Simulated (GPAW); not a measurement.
Computed results, one entry a study.

### Ballistic transport through a Ga chain with a Sn atom on top of one atom, from relaxation to T(E)

The cell holds 14 atoms: 13 Ga and 1 Sn. Cell: a = 9.000 Å, b = 9.000 Å, c = 33.150 Å, α = 90.0°, β = 90.0°, γ = 90.0°. Regions: left lead, 6 atoms (6 Ga); channel, 2 atoms (1 Ga and 1 Sn); right lead, 6 atoms (6 Ga). Vacuum lies along a and b. The structure is stacked along c, and the current runs across the ab planes.

```
method                                             : GPAW LCAO, PAW setups; Landauer transmission from Green's functions with principal layers (ASE), zero bias (and 2 further levels or steps)
program                                            : GPAW 26.7.0
settings of one run                                : DZP basis, PBE, grid spacing 0.2 Å, smearing width 0.1 eV, energies (-2, 2, 0.025) eV, broadening 0.0001 eV, 1×1×3 SCF mesh, 15 k-points along the leads, period 7.65 Å, temperature 300 K, bias (0.1, 0.2, 0.5, 1, 1.5, 2) V
cost                                               : 7 runs, 26 min in all on 1 thread of Arm Neoverse V1, shared host (the runs of this entry)
notes                                              : The leads kept an estimated spacing and the cell its length, so the junction may be under some tension or compression. The geometry comes from the orbital basis, which tends to overbind, and kept the symmetry of the start, so a structure of lower symmetry may lie lower. The run had no spin polarisation, so a magnetic state, which chains and small molecules with open shells often have, wasn’t tested. Spin-orbit coupling is left out, which matters for the heavy atoms here. The currents use the zero-bias T(E) throughout, which holds only while the bias is small against the distance to the nearest feature.
conductance                                        : 1.30 G₀
transmission at the Fermi level, mean of the spins : 1.32
thermopower                                        : about 0 (under 1.5 μV/K)
```

In the dzp basis the junction conducts 1.30 G₀ at 300 K, with T = 1.32 a spin at the Fermi level; the sz basis reaches that conductance within 10 %. Relaxation moved atoms by up to 1.7 Å and took the conductance from 2.29 to 1.30 G₀, as a ratio a larger change than the step from dzp to the minimal basis.

**An Ir chain with two Zn atoms in line: relaxation, then transmission at several levels**

The cell holds 18 atoms: 16 Ir and 2 Zn. Its edges and angles: a = 9.000 Å, b = 9.000 Å, c = 41.901 Å, α = 90.0°, β = 90.0°, γ = 90.0°. Regions: left lead, 8 atoms (8 Ir); channel, 2 atoms (2 Zn); right lead, 8 atoms (8 Ir). Vacuum lies along a and b. The structure is stacked along c, and the current runs across the ab planes.

```
method                                             : GPAW LCAO, PAW setups; Landauer transmission from Green's functions with principal layers (ASE), zero bias (and 2 further levels or steps)
program                                            : GPAW 26.7.0
settings of one run                                : DZP basis, PBE, grid spacing 0.2 Å, smearing width 0.1 eV, energies (-2, 2, 0.025) eV, broadening 0.0001 eV, 1×1×2 SCF mesh, 10 k-points along the leads, period 11.5 Å, temperature 300 K, bias (0.1, 0.2, 0.5, 1, 1.5, 2) V
cost                                               : 7 runs, 32 min in all on 1 thread of Arm Neoverse V1, shared host (the runs of this entry)
notes                                              : The leads kept an estimated spacing and the cell its length, so the junction may be under some tension or compression. The geometry comes from the orbital basis, which tends to overbind, and kept the symmetry of the start, so a structure of lower symmetry may lie lower. The run had no spin polarisation, so a magnetic state, which chains and small molecules with open shells often have, wasn’t tested. Spin-orbit coupling is left out, which matters for the heavy atoms here. The currents use the zero-bias T(E) throughout, which holds only while the bias is small against the distance to the nearest feature.
conductance                                        : 1.02 G₀
transmission at the Fermi level, mean of the spins : 1.02
```

In the dzp basis the junction conducts 1.02 G₀ at 300 K, with T = 1.02 a spin at the Fermi level; the sz basis reaches that conductance within 10 %. Relaxation moved atoms by up to 0.081 Å and took the conductance from 1.02 to 1.02 G₀, as a ratio about as much as the step from dzp to the minimal basis.

[Logs are printed without paths, hosts, clocks, repeated set-up lines and the standing remarks that a program may print on its own settings, such as how far it seeks lower states.]

[Hosts, paths, dates, database ids (printed as entryN), source tags and the programs' standing remarks are cut or masked in the printed files.]
